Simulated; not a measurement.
**Current across vacuum gaps: Fe(110) / 4.0 Å vacuum / Fe(110) and others**

Wanted: the decay constant and apparent barrier from a series of gaps about Fe(110) / 4.0 Å vacuum / Fe(110).

Program: an electronic-structure code. Level of theory: plane-wave DFT, PBE, PAW files, collinear spin; density and current solved under bias between two reservoirs (Landauer), atoms on ideal sites. Results are calculated unless marked as measured.

## (1) Set-up

The cell holds 24 atoms: 24 Fe. Cell: a = 2.482 Å, b = 2.482 Å, c = 62.592 Å, α = 90.0°, β = 90.0°, γ = 109.5°. It derives from Fe. Regions: left lead, 12 atoms (12 Fe); right lead, 12 atoms (12 Fe). Vacuum lies along c.

## (2) Gap of 4.0 Å

The density is solved on a 8×8 mesh with one point along the slab's normal, since vacuum closes the cell; the transmission takes a finer 18×18 mesh, because tunnelling weighs small parts of the zone. The current is taken at 300 K, and the energy step of 0.036 eV resolves that Fermi function; the density is filled with the wider smearing of 0.1 eV, which the coarser mesh needs. The outer part of each lead acts as a reservoir.

Contents of input.yaml:

```yaml
crystal:
  lattice:
    - [1.43325, -2.0269215883, 0.0]
    - [1.43325, 2.0269215883, 0.0]
    - [0.0, 0.0, 62.592274942]
  atoms:
    - { symbol: Fe, position: [0.0, 0.0, 0.1118348871], spin: 3.0 }
    - { symbol: Fe, position: [0.5, 0.5, 0.1442178224], spin: 3.0 }
    - { symbol: Fe, position: [0.0, 0.0, 0.1766007576], spin: 3.0 }
    - { symbol: Fe, position: [0.5, 0.5, 0.2089836929], spin: 3.0 }
    - { symbol: Fe, position: [0.0, 0.0, 0.2413666282], spin: 3.0 }
    - { symbol: Fe, position: [0.5, 0.5, 0.2737495635], spin: 3.0 }
    - { symbol: Fe, position: [0.0, 0.0, 0.3061324987], spin: 3.0 }
    - { symbol: Fe, position: [0.5, 0.5, 0.338515434], spin: 3.0 }
    - { symbol: Fe, position: [0.0, 0.0, 0.3708983693], spin: 3.0 }
    - { symbol: Fe, position: [0.5, 0.5, 0.4032813046], spin: 3.0 }
    - { symbol: Fe, position: [0.0, 0.0, 0.4356642398], spin: 3.0 }
    - { symbol: Fe, position: [0.5, 0.5, 0.4680471751], spin: 3.0 }
    - { symbol: Fe, position: [0.5, 0.5, 0.5319528249], spin: 3.0 }
    - { symbol: Fe, position: [0.0, 0.0, 0.5643357602], spin: 3.0 }
    - { symbol: Fe, position: [0.5, 0.5, 0.5967186954], spin: 3.0 }
    - { symbol: Fe, position: [0.0, 0.0, 0.6291016307], spin: 3.0 }
    - { symbol: Fe, position: [0.5, 0.5, 0.661484566], spin: 3.0 }
    - { symbol: Fe, position: [0.0, 0.0, 0.6938675013], spin: 3.0 }
    - { symbol: Fe, position: [0.5, 0.5, 0.7262504365], spin: 3.0 }
    - { symbol: Fe, position: [0.0, 0.0, 0.7586333718], spin: 3.0 }
    - { symbol: Fe, position: [0.5, 0.5, 0.7910163071], spin: 3.0 }
    - { symbol: Fe, position: [0.0, 0.0, 0.8233992424], spin: 3.0 }
    - { symbol: Fe, position: [0.5, 0.5, 0.8557821776], spin: 3.0 }
    - { symbol: Fe, position: [0.0, 0.0, 0.8881651129], spin: 3.0 }
magnetization:
  spin_polarized: true
kpoints:
  mp_grid: { grid: [8, 8, 1] }
hamiltonian:
  xc: pbe
scf:
  occupations: { method: fermi_dirac, width: 0.1 }
  max_iter: 80
output:
  current_voltage:
    leads: [[5, 7], [17, 19]]
    bias: [0.4, 0.8]
    kmesh: [18, 18]
    de: 0.036
    electrode_ends: [11, 12]
  write_potential: true
  write_density: true
  volumetric_format: npy
  elf: true
```

Launch:

```bash
$ dft run input.yaml --threads 8 --pin off --max-ram 15360MiB --backend cpu --events-out ev --progress --plain --runs-dir out
```

Numbers of over 12 decimals in the logs are rounded to 6 here.

The program printed:

```text
Engine: dft, aarch64-unknown-linux-gnu
Pseudopotentials: kind: paw
Pseudopotential: Fe, paw, valence charge 16, recommended cutoff 420 eV (normal), Fe.paw
Functional definition: PBE
  parameter kappa = 0.804
  parameter beta = 0.066725
  exchange = pbe_x(kappa = kappa, mu = beta*pi^2/3)
  correlation = pbe_c(beta = beta)
Crystal: 24 atoms, lattice volume = 363.672 Å³
Basis set: ecut = 420 eV, 7087 PW (Γ)
Bands: 274, of which v1, the nominal top of the filled ones, is band 192 counted from 1 (191 counted from 0)
Symmetry: 8 space group operations
Space group: Cmmm (ITA 65), of the structure as read, at distance tolerance 7.1e-5 Å
Magnetic group: BNS 65.481 (UNI 579), of the structure as read, at distance tolerance 7.1e-5 Å
k-points: 21 of 64
Non-local potential: Fe, projectors of the file, l = 0: 3, l = 1: 2, l = 2: 3, l = 3: 1
PAW form: soft (Blöchl's): semilocal exchange-correlation on the pseudo side does not see the compensation charge
PAW one-centre angular grid: Fe, 590 points (default); XC on 64 Gauss nodes
Initial density: superposition of atomic densities (neutral atoms: chi_scale 0, normalization atom)
Starting moments: Σ|m| = 72 μB on 24 of 24 sites
Initial wavefunctions: pseudopotential atomic-orbital guess
Functional: x = pbe(κ = 0.804, μ = 0.219515), c = pbe(β = 0.066725)
SCF iter   1: F=—  HF=-107527.635454 eV  |F-HF|=—  |Δ(HF+E_count)|=         —  Δρ=8.12e-2 (↑8.12e-2 ↓4.74e-2)  dr2=8.05e1  dr2_m=7.08e0  M=56.923 μB ∫|m|=57.783 μB  β_m=0.30  ethr=3.10e-3  ⟨swp⟩=6.6  Hψ=45490  notcnv=0  defer=864
Mixer restart at iter 1: flushing history
preconditioner: auto → LDOS  [metal: Δε(μ)=0.002 eV  Ē_g=7.865 eV  σ=0.100 eV  W_gap=0.00  n_scr=106 (ndim 8)  ℏωp=27.0 eV  f_vac=0.192  D(μ)=28.79/eV (n_scr^D=372)]
spin=Collinear: LDOS preconditioning applied to the charge; magnetization (m = ρ↑ − ρ↓) channel mixes plain (no charge-response kernel on spin).
SCF iter   2: F=—  HF=-107516.115355 eV  |F-HF|=—  |Δ(HF+E_count)|=    1.15e1  Δρ=2.31e-2 (↑1.51e-2 ↓2.31e-2)  dr2=9.15e0  dr2_m=9.43e-1  M=59.710 μB ∫|m|=61.161 μB  β_m=0.32  ethr=3.10e-3  ⟨swp⟩=3.0  Hψ=20577  notcnv=0  defer=1487
SCF iter   3: F=—  HF=-107521.838261 eV  |F-HF|=—  |Δ(HF+E_count)|=    5.72e0  Δρ=1.59e-2 (↑1.17e-2 ↓1.59e-2)  dr2=7.25e-1  dr2_m=5.67e-1  M=58.257 μB ∫|m|=60.032 μB  β_m=0.42  ethr=2.38e-3  ⟨swp⟩=2.5  Hψ=14460  notcnv=0  defer=1487
SCF iter   4: F=—  HF=-107526.532830 eV  |F-HF|=—  |Δ(HF+E_count)|=    4.69e0  Δρ=8.71e-3 (↑7.16e-3 ↓8.71e-3)  dr2=5.34e-1  dr2_m=1.83e-1  M=57.077 μB ∫|m|=59.432 μB  β_m=0.71  ethr=1.89e-4  ⟨swp⟩=3.4  Hψ=24489  notcnv=0  defer=1509
SCF iter   5: F=—  HF=-107528.192551 eV  |F-HF|=—  |Δ(HF+E_count)|=    1.66e0  Δρ=4.63e-3 (↑4.63e-3 ↓3.83e-3)  dr2=1.74e-1  dr2_m=1.28e-2  M=56.821 μB ∫|m|=59.623 μB  β_m=0.63  ethr=1.39e-4  ⟨swp⟩=2.1  Hψ=16718  notcnv=0  defer=1523
SCF iter   6: F=—  HF=-107528.334581 eV  |F-HF|=—  |Δ(HF+E_count)|=   1.42e-1  Δρ=1.71e-3 (↑1.71e-3 ↓1.51e-3)  dr2=7.76e-2  dr2_m=1.29e-3  M=56.463 μB ∫|m|=59.399 μB  β_m=0.59  ethr=4.54e-5  ⟨swp⟩=2.0  Hψ=19622  notcnv=0  defer=1523
SCF iter   7: F=—  HF=-107528.332343 eV  |F-HF|=—  |Δ(HF+E_count)|=   2.24e-3  Δρ=7.16e-4 (↑7.16e-4 ↓5.48e-4)  dr2=3.00e-2  dr2_m=1.09e-3  M=56.300 μB ∫|m|=59.265 μB  β_m=0.66  ethr=2.02e-5  ⟨swp⟩=2.1  Hψ=14771  notcnv=0  defer=1520
SCF iter   8: F=—  HF=-107528.332630 eV  |F-HF|=—  |Δ(HF+E_count)|=   2.87e-4  Δρ=1.29e-3 (↑1.29e-3 ↓3.15e-4)  dr2=7.14e-3  dr2_m=1.11e-3  M=56.195 μB ∫|m|=59.161 μB  β_m=0.55  ethr=7.81e-6  ⟨swp⟩=2.0  Hψ=13780  notcnv=0  defer=1523
SCF iter   9: F=—  HF=-107528.332425 eV  |F-HF|=—  |Δ(HF+E_count)|=   2.05e-4  Δρ=1.81e-4 (↑1.32e-4 ↓1.81e-4)  dr2=1.25e-4  dr2_m=5.15e-5  M=56.259 μB ∫|m|=59.212 μB  β_m=0.54  ethr=1.86e-6  ⟨swp⟩=2.3  Hψ=16341  notcnv=0  defer=1522
SCF iter  10: F=—  HF=-107528.332422 eV  |F-HF|=—  |Δ(HF+E_count)|=   3.11e-6  Δρ=1.18e-4 (↑1.18e-4 ↓8.33e-5)  dr2=7.15e-5  dr2_m=2.70e-5  M=56.249 μB ∫|m|=59.200 μB  β_m=0.56  ethr=3.26e-8  ⟨swp⟩=3.0  Hψ=21782  notcnv=0  defer=1522
SCF iter  11: F=—  HF=-107528.332445 eV  |F-HF|=—  |Δ(HF+E_count)|=   2.27e-5  Δρ=8.22e-5 (↑8.22e-5 ↓2.26e-5)  dr2=2.28e-5  dr2_m=5.95e-6  M=56.242 μB ∫|m|=59.191 μB  β_m=0.56  ethr=1.86e-8  ⟨swp⟩=2.0  Hψ=15057  notcnv=0  defer=1522
SCF iter  12: F=—  HF=-107528.332471 eV  |F-HF|=—  |Δ(HF+E_count)|=   2.60e-5  Δρ=2.34e-5 (↑2.34e-5 ↓9.08e-6)  dr2=3.17e-6  dr2_m=5.55e-7  M=56.245 μB ∫|m|=59.192 μB  β_m=0.57  ethr=5.93e-9  ⟨swp⟩=2.3  Hψ=17940  notcnv=0  defer=1522
SCF iter  13: F=—  HF=-107528.332471 eV  |F-HF|=—  |Δ(HF+E_count)|=   3.12e-7  Δρ=7.07e-6 (↑7.07e-6 ↓6.48e-6)  dr2=1.00e-6  dr2_m=1.04e-7  M=56.245 μB ∫|m|=59.191 μB  β_m=0.62  ethr=8.27e-10  ⟨swp⟩=2.2  Hψ=16935  notcnv=0  defer=1522
SCF iter  14: F=—  HF=-107528.332471 eV  |F-HF|=—  |Δ(HF+E_count)|=   6.27e-8  Δρ=6.23e-6 (↑6.23e-6 ↓3.92e-6)  dr2=1.86e-7  dr2_m=4.26e-8  M=56.246 μB ∫|m|=59.191 μB  β_m=0.60  ethr=2.61e-10  ⟨swp⟩=2.1  Hψ=15846  notcnv=0  defer=1522
SCF iter  15: F=—  HF=-107528.332471 eV  |F-HF|=—  |Δ(HF+E_count)|=   3.22e-8  Δρ=3.20e-6 (↑3.20e-6 ↓1.83e-6)  dr2=8.13e-8  dr2_m=1.20e-8  M=56.245 μB ∫|m|=59.191 μB  β_m=0.64  ethr=4.84e-11  ⟨swp⟩=2.8  Hψ=19541  notcnv=0  defer=1522
SCF iter  16: F=-107528.332471 eV  HF=-107528.332471 eV  |F-HF|=5.69e-8  |Δ(HF+E_count)|=   1.18e-8  Δρ=1.87e-6 (↑1.87e-6 ↓1.27e-6)  dr2=5.94e-8  dr2_m=1.03e-9  M=56.245 μB ∫|m|=59.191 μB  ethr=2.12e-11  ⟨swp⟩=12.3  Hψ=59614  notcnv=0
SCF 1 converged in 16 iterations: F = -107528.332471 eV  dr2 = 5.94e-8
  greatest PAW one-centre occupation: 1.002 electrons in one spin orbital (limit 2), on the Fe atom at site 12 (counted from 0), in its partial waves of l = 1
bias +0 V, iteration  1: dr2 1.92e-1 eV, mean Fermi level 12.8221 eV
bias +0 V, iteration  2: dr2 8.86e-2 eV, mean Fermi level 12.8237 eV
bias +0 V, iteration  3: dr2 1.92e-3 eV, mean Fermi level 12.8233 eV
bias +0 V, iteration  4: dr2 4.38e-4 eV, mean Fermi level 12.8259 eV
bias +0 V, iteration  5: dr2 1.86e-4 eV, mean Fermi level 12.8239 eV
bias +0 V, iteration  6: dr2 1.57e-4 eV, mean Fermi level 12.8256 eV
bias +0 V, iteration  7: dr2 1.90e-5 eV, mean Fermi level 12.8244 eV
bias +0 V, iteration  8: dr2 9.62e-6 eV, mean Fermi level 12.8251 eV
bias +0 V, iteration  9: dr2 7.72e-6 eV, mean Fermi level 12.8250 eV
bias +0 V, iteration 10: dr2 2.36e-6 eV, mean Fermi level 12.8252 eV
bias +0 V, iteration 11: dr2 2.50e-7 eV, mean Fermi level 12.8251 eV
bias +0 V, iteration 12: dr2 1.14e-7 eV, mean Fermi level 12.8252 eV
bias +0 V, iteration 13: dr2 9.32e-8 eV, mean Fermi level 12.8252 eV
bias +0.4 V, iteration  1: dr2 5.93e2 eV, mean Fermi level 12.8516 eV
bias +0.4 V, iteration  2: dr2 1.81e2 eV, mean Fermi level 12.8289 eV
bias +0.4 V, iteration  3: dr2 7.05e-2 eV, mean Fermi level 12.8350 eV
bias +0.4 V, iteration  4: dr2 7.79e-1 eV, mean Fermi level 12.8134 eV
bias +0.4 V, iteration  5: dr2 1.01e-1 eV, mean Fermi level 12.8365 eV
bias +0.4 V, iteration  6: dr2 2.65e-1 eV, mean Fermi level 12.8237 eV
bias +0.4 V, iteration  7: dr2 4.48e-3 eV, mean Fermi level 12.8261 eV
bias +0.4 V, iteration  8: dr2 2.94e-3 eV, mean Fermi level 12.8264 eV
bias +0.4 V, iteration  9: dr2 1.28e-2 eV, mean Fermi level 12.8259 eV
bias +0.4 V, iteration 10: dr2 1.11e-3 eV, mean Fermi level 12.8260 eV
bias +0.4 V, iteration 11: dr2 2.21e-4 eV, mean Fermi level 12.8256 eV
bias +0.4 V, iteration 12: dr2 1.19e-5 eV, mean Fermi level 12.8256 eV
bias +0.4 V, iteration 13: dr2 7.31e-6 eV, mean Fermi level 12.8256 eV
bias +0.4 V, iteration 14: dr2 1.10e-5 eV, mean Fermi level 12.8256 eV
bias +0.4 V, iteration 15: dr2 1.37e-6 eV, mean Fermi level 12.8256 eV
bias +0.4 V, iteration 16: dr2 9.78e-7 eV, mean Fermi level 12.8256 eV
bias +0.4 V, iteration 17: dr2 2.11e-7 eV, mean Fermi level 12.8256 eV
bias +0.4 V, iteration 18: dr2 8.55e-8 eV, mean Fermi level 12.8256 eV
bias +0.8 V, iteration  1: dr2 9.63e-2 eV, mean Fermi level 12.8268 eV
bias +0.8 V, iteration  2: dr2 5.70e-2 eV, mean Fermi level 12.8239 eV
bias +0.8 V, iteration  3: dr2 1.12e-2 eV, mean Fermi level 12.8258 eV
bias +0.8 V, iteration  4: dr2 5.42e-3 eV, mean Fermi level 12.8226 eV
bias +0.8 V, iteration  5: dr2 6.80e-4 eV, mean Fermi level 12.8248 eV
bias +0.8 V, iteration  6: dr2 2.01e-4 eV, mean Fermi level 12.8245 eV
bias +0.8 V, iteration  7: dr2 2.47e-4 eV, mean Fermi level 12.8244 eV
bias +0.8 V, iteration  8: dr2 7.13e-5 eV, mean Fermi level 12.8245 eV
bias +0.8 V, iteration  9: dr2 5.00e-6 eV, mean Fermi level 12.8243 eV
bias +0.8 V, iteration 10: dr2 3.19e-6 eV, mean Fermi level 12.8244 eV
bias +0.8 V, iteration 11: dr2 1.44e-6 eV, mean Fermi level 12.8243 eV
bias +0.8 V, iteration 12: dr2 6.48e-7 eV, mean Fermi level 12.8243 eV
bias +0.8 V, iteration 13: dr2 7.91e-8 eV, mean Fermi level 12.8243 eV
transmission: 588 of 5824 steps passed
transmission: 1171 of 5824 steps passed
[...]
transmission: 5824 of 5824 steps passed
WARN: The output density's exchange-correlation potential varies sharply where the density is thin. Do not read a vacuum level from v_tot or v_xc, or from such a field of the output density. On a cell that repeats whose density bears no net charge and no dipole along the vacuum's axis use v_es (v_loc + v_h of the components); under efield.dipole_correction with no amplitude use v_es + v_field, which holds any externa [...]
SCF converged after 16 iterations
Magnetization: 56.2452 μB (220.1226 up, 163.8774 down)
Absolute magnetization: 59.1927 μB (∫|ρ↑−ρ↓|, with the PAW one-centre terms)
Spin contamination: 1.0388 ħ² per cell (⟨S²⟩ above its minimum at these occupations)
Per-site moments (μB) at R_I (Å): [(2.650452, 1.024016), (2.416867, 1.024015), (2.317089, 1.024015), (2.296156, 1.024016), (2.297972, 1.024016), (2.305592, 1.024015), (2.303367, 1.024015), (2.297562, 1.024016), (2.296435, 1.024016), (2.317460, 1.024015), (2.417109, 1.024015), (2.688565, 1.024016), (2.688565, 1.024016), (2.417109, 1.024015), (2.317460, 1.024015), (2.296435, 1.024016), (2.297562, 1.024016), (2.303367, 1.024015), (2.305592, 1.024015), (2.297972, 1.024016), (2.296156, 1.024016), (2.317089, 1.024015), (2.416867, 1.024015), (2.650452, 1.024016)]
Free energy (F): -107528.332471 eV
Harris-Foulkes:  -107528.332471 eV  (|F-HF|=5.69e-8)
Internal energy: -107527.451606 eV  (E = F + TS)
E sigma→0 (E₀):  -107527.892038 eV
Entropy (-TS):   -0.880865 eV (-36.703 meV/atom)
Fermi energy:    12.818354 eV
--- Per-component energies (eV) ---
  E_band       = -7240.359121
  E_kinetic    = 8377.702400
  E_local      = -811856.432957  (includes V_loc(G=0)·N_el)
  E_nonlocal   = 5273.487563
  E_hartree    = 400892.542917
  E_xc         = -2813.069662
  E_vxc        = -3621.128406  (∫ρ·V_xc dr)
  E_paw        = -32807.782524  (= ΣΔE_a)
  E_vpaw       = -7199.211607  (= ΣTr[D̂ρ^β])
  E_aug_tail   = 0.018482  (compensation charges beyond the density's cutoff)
  E_ewald      = 325406.082176
  E_smearing   = -0.880865  (= −TS)
  E_closure    = 0.000000  (closes the sum)
  Σ components = -107528.332471   (vs F -107528.332471, Δ=0.00e0)
--- Band table (eV; the first three rows and the last of 42) ---
  k-point 0 ↑: bands = [... 188 lower, 11.6349, 11.6525, 11.6681, 11.6682, 11.6871, 11.6871, 11.6928, 11.6984, ... 78 higher]
  k-point 1 ↑: bands = [... 188 lower, 11.5404, 11.5475, 11.5893, 11.5984, 11.5998, 11.6037, 11.6038, 11.6113, ... 78 higher]
  k-point 2 ↑: bands = [... 188 lower, 11.5924, 11.6114, 11.6288, 11.6393, 11.6527, 11.6725, 11.6725, 11.6784, ... 78 higher]
  k-point 20 ↓: bands = [... 188 lower, 14.9665, 14.9873, 15.0918, 15.0933, 15.1168, 15.1239, 15.1755, 15.1755, ... 78 higher]
--- Current–voltage curve ---
  leads      : [5, 7] from 7.00 to 29.30 and [17, 19] from 33.30 to 55.59 Å, reservoirs outside 21.19 and 41.40
  electrodes : end at 29.30 and 33.30 Å
  density    : 288 bands, filled at a thermal energy of 1.000e-1 eV; current at 300 K
  bias (V)   current (A)   every other point   every other energy   edges, levels   drop (V)   electrons moved   misfit (meV)   iterations
        +0      0.0000e0            0.0000e0             0.0000e0        0.0000e0     +0.000            0.00e0           45.7   13
      +0.4     4.5265e-6           4.4119e-6            4.5309e-6       1.4663e-8     +0.364           2.44e-3           68.5   18
      +0.8     8.6186e-6           8.6536e-6            8.6193e-6       2.2739e-8     +0.725           6.54e-3           69.1   13
  At 0 V the conductance is 1.3188e-5 S, 2.2699e14 S/m².
```

Elapsed: 20 min, on 8 threads of Arm Neoverse V2, shared host; peak memory 8.9 GiB; 2.3 h of CPU time.

Numbers from this step:

- free energy: -107528.3325 eV
- energy at zero smearing: -107527.8920 eV
- Fermi energy: 12.82 eV
- magnetization: 56.25 μB
- absolute magnetization: 59.19 μB
- conductance at 0 V: 2.27e14 S/m²
- conductance at 0 V per cell: 0.1702 G₀
- current at 0.4 V: 4.53e-6 A
- voltage drop at 0.4 V: 0.3642 V
- current at 0.8 V: 8.62e-6 A
- voltage drop at 0.8 V: 0.7248 V
- cell area: 5.810 Å²
- I/V at the lowest positive bias, per cell: 0.1461 G₀

Cell area 5.810 Å². The current through one cell by bias:

```tsv
bias (V)	I (μA)	current ampere up (μA)	current_ampere down (μA)
0.000	0	0	0
0.400	4.53	3.70	0.828
0.800	8.62	7.19	1.43
```

Curves for up to five of the biases; the window between the two Fermi levels is ±V/2. The transmission per spin, zone mean, spin up by energy, zero at the mean Fermi level; read off at these points:

```tsv
energy (eV)	0 V	0.4 V	0.8 V
-0.684	-	-	0.160
-0.612	-	-	0.171
-0.540	-	-	0.174
-0.504	-	-	0.174
-0.432	-	0.213	0.194
-0.360	-	0.206	0.214
-0.288	0.248	0.223	0.206
-0.216	0.239	0.229	0.212
-0.180	0.232	0.229	0.218
-0.108	0.235	0.233	0.225
-0.036	0.251	0.242	0.232
0.000	0.244	0.235	0.234
0.036	0.245	0.235	0.236
0.108	0.259	0.241	0.246
0.180	0.263	0.249	0.237
0.216	0.265	0.250	0.248
0.252	0.275	0.250	0.250
0.288	0.272	0.264	0.250
0.360	-	0.273	0.257
0.432	-	0.280	0.264
0.504	-	-	0.271
0.540	-	-	0.278
0.612	-	-	0.281
0.684	-	-	0.282
```

Curves for up to five of the biases; the window between the two Fermi levels is ±V/2. The transmission per spin, zone mean, spin down by energy, zero at the mean Fermi level; read off at these points:

```tsv
energy (eV)	0 V	0.4 V	0.8 V
-0.684	-	-	0.0738
-0.648	-	-	0.0659
-0.612	-	-	0.0565
-0.576	-	-	0.0507
-0.540	-	-	0.0507
-0.504	-	-	0.0456
-0.468	-	0.124	0.0511
-0.432	-	0.123	0.0565
-0.396	-	0.103	0.0560
-0.360	-	0.0976	0.0466
-0.324	-	0.0987	0.0458
-0.288	0.161	0.0878	0.0540
-0.252	0.150	0.0797	0.0621
-0.216	0.129	0.0826	0.0512
-0.180	0.116	0.0860	0.0426
-0.144	0.106	0.0872	0.0556
-0.108	0.0994	0.0725	0.0570
-0.072	0.104	0.0587	0.0576
-0.036	0.121	0.0484	0.0566
0.000	0.0978	0.0379	0.0647
0.036	0.0765	0.0351	0.0548
0.072	0.0686	0.0353	0.0627
0.108	0.0786	0.0341	0.0451
0.144	0.0999	0.0449	0.0332
0.180	0.0761	0.0453	0.0388
0.216	0.0724	0.0424	0.0288
0.252	0.0713	0.0442	0.0249
0.288	0.0731	0.0473	0.0248
0.324	-	0.0225	0.0304
0.360	-	0.0189	0.0349
0.396	-	0.0290	0.0318
0.432	-	0.0491	0.0391
0.468	-	0.0708	0.0561
0.504	-	-	0.0472
0.540	-	-	0.0444
0.576	-	-	0.0479
0.612	-	-	0.0508
0.648	-	-	0.0695
0.684	-	-	0.0882
```

Table of open channels of the leads at 0 V, zone mean by energy, zero at the Fermi level:

```tsv
energy (eV)	channels left up	channels_left down	channels right up	channels_right down
-0.288	1.43	0.880	1.43	0.880
-0.252	1.44	0.802	1.44	0.802
-0.216	1.45	0.698	1.45	0.698
-0.180	1.44	0.698	1.44	0.698
-0.144	1.45	0.623	1.45	0.623
-0.108	1.43	0.586	1.43	0.586
-0.072	1.34	0.580	1.34	0.580
-0.036	1.27	0.562	1.27	0.562
0.000	1.24	0.574	1.24	0.574
0.036	1.22	0.543	1.22	0.543
0.072	1.14	0.475	1.14	0.475
0.108	1.06	0.475	1.06	0.475
0.144	0.985	0.481	0.985	0.481
0.180	0.852	0.506	0.852	0.506
0.216	0.707	0.519	0.707	0.519
0.252	0.719	0.562	0.719	0.562
0.288	0.688	0.531	0.688	0.531
```

Table of Hartree potential energy less that at 0 V, planar mean by z:

```tsv
z (Å)	0.4 V (eV)	0.8 V (eV)
0	0.00142	0.00162
2	0.0789	0.157
4	0.155	0.310
6	0.204	0.406
8	0.201	0.400
10	0.198	0.396
12	0.195	0.390
14	0.191	0.381
16	0.186	0.371
18	0.181	0.358
20	0.179	0.350
22	0.176	0.342
24	0.174	0.342
26	0.163	0.329
28	0.146	0.311
30	0.104	0.300
32	-0.0573	-0.107
34	-0.132	-0.275
36	-0.168	-0.342
38	-0.178	-0.361
40	-0.181	-0.369
42	-0.183	-0.372
44	-0.185	-0.376
46	-0.188	-0.380
48	-0.192	-0.387
50	-0.195	-0.392
52	-0.198	-0.397
54	-0.200	-0.400
56	-0.201	-0.405
58	-0.173	-0.350
60	-0.0988	-0.200
62	-0.0215	-0.0445
```

Spin density in the ca plane at fractional y = 0.000, with atoms of Fe within 0.2 Å of it.

Ten even steps from '0' (0.0 e/Å³) to '9' (5.0 e/Å³), each cell a mean:
```
00000002641000000015510000000166200000000000
00000000110000000001100000000011000000000000
00000000000000000000000000000000000000000000
00000000000000000000000000000000000000000000
00000000000000000000000000000000000000000000
00000000000000000000000000000000000000000000
00000001430000000014310000000144100000000000
00000003961000000028810000000299200000000000
```
Columns run along c (16.0 Å, from fractional 0.71 to 0.97 of the cell), rows up along a (2.5 Å). Atoms in or near the plane, at fractional coordinates: Fe at (0.76, 0.00), Fe at (0.82, 0.00), Fe at (0.89, 0.00).

Valence density in the ca plane at fractional y = 0.000, with atoms of Fe within 0.2 Å of it. It is the smooth field of the valence electrons, not physical close to the nuclei.

Ten steps, logarithmic in the rise over the least value, from '0' (0 e/Å³) to '9' (28 e/Å³), each cell a mean:
```
11111137985111111269852111112689620000000000
11111124663111111146631111111366410000000000
11111112221111111122211111111122110000000000
11111111111111111111111111111111100000000000
11111111221111111112211111111122100000000000
11111113542111111134421111111245310000000000
11111126874111111258852111112588510000000000
11111137995211111379962111112699720000000000
```
Columns run along c (16.0 Å, from fractional 0.71 to 0.97 of the cell), rows up along a (2.5 Å). Atoms in or near the plane, at fractional coordinates: Fe at (0.76, 0.00), Fe at (0.82, 0.00), Fe at (0.89, 0.00).

(Part 1 of 2 ends here.)

[Logs are printed without paths, hosts, clocks, repeated set-up lines and the standing remarks that a program may print on its own settings, such as how far it seeks lower states.]

[Hosts, paths, dates, database ids (printed as entryN), source tags and the programs' standing remarks are cut or masked in the printed files.]
